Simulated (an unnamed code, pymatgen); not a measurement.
# ZnS3: calculated diffraction lines

```
sample
1.0
    6.5302650300     0.0000000000     0.0000000000
    0.0000000000     6.5302650300     0.0000000000
    0.0000000000     0.0000000000     4.2866239300
Zn S
2 6
Direct
0.00000000 0.00000000 0.00000000
0.50000000 0.50000000 0.00000000
0.18290000 0.68290000 0.90778000
0.31710000 0.18290000 0.09222000
0.00000000 0.50000000 0.18565000
0.50000000 0.00000000 0.81435000
0.81710000 0.31710000 0.90778000
0.68290000 0.81710000 0.09222000
```

A made-up structure: cell and coordinates come from a r2SCAN relaxation of a made-up starting structure.

Give the powder pattern for neutrons of λ = 1.494 Å, 2θ from 5° to 50° (lines of intensity 1 or more; isotropic B of 0.95 Å² (Zn) and 1.55 Å² (S)).

```csv
2θ (°),d (Å),I,hkl
18.620,4.6176,6.4,110
20.072,4.2866,100.0,001
24.063,3.5835,3.7,101
26.451,3.2651,19.6,200
27.511,3.1416,33.6,111
29.640,2.9204,20.1,210
33.428,2.5974,14.7,201
36.059,2.4135,40.1,211
37.755,2.3088,50.7,220
40.794,2.1433,6.6,002
42.413,2.0651,17.5,310
43.122,2.0327,52.6,221
45.193,1.9441,41.5,112
45.273,1.9409,17.2,301
47.347,1.8604,45.3,311
49.279,1.7918,2.8,202
```

The strongest lines are 001 at 20.07°, 221 at 43.12° and 220 at 37.76°. These are simulated lines (pymatgen; kinematic powder neutron diffraction, constant wavelength, bound coherent scattering lengths of natural elements, Lorentz factor 1/(sin² θ cos θ), nuclear scattering alone).

Intensity goes as |F|² × multiplicity × Lorentz factor, with F = Σ b exp(−B s²) × Σ exp 2πi(hx + ky + lz) over the elements, s = sin θ/λ (b in fm):

| hkl | s (Å⁻¹) | Zn: b·T × phase sum | S: b·T × phase sum | abs F | m | L | I |
| --- | --- | --- | --- | --- | --- | --- | --- |
| 001 | 0.117 | 5.61 × (2.00) | 2.79 × (4.13) | 22.7 | 2 | 33.4 | 100.0 |
| 220 | 0.217 | 5.43 × (2.00) | 2.65 × (3.77) | 20.8 | 4 | 10.1 | 50.7 |
| 310 | 0.242 | 5.37 × (2.00) | 2.60 × (-0.44) | 9.6 | 8 | 8.2 | 17.5 |

For 001, |F| is 81 % of what all atoms in phase would give; for 310 it is 36 %.

Measured cost of the runs behind these results (ZnS3), all on 4 threads of AMD EPYC 9B45 (Zen 5), shared host:

| program | run | level | atoms | k-mesh | cutoff | wall time |
| --- | --- | --- | --- | --- | --- | --- |
| pymatgen | neutron powder pattern | – | – | – | – | 0.94 s |
| unnamed code | cell relaxation | r2SCAN | 8 | 4×4×7 | 500 eV | 37 s |

[Logs are printed without paths, hosts, clocks, repeated set-up lines and the standing remarks that a program may print on its own settings, such as how far it seeks lower states.]

[A formula made up here can match a known compound.]
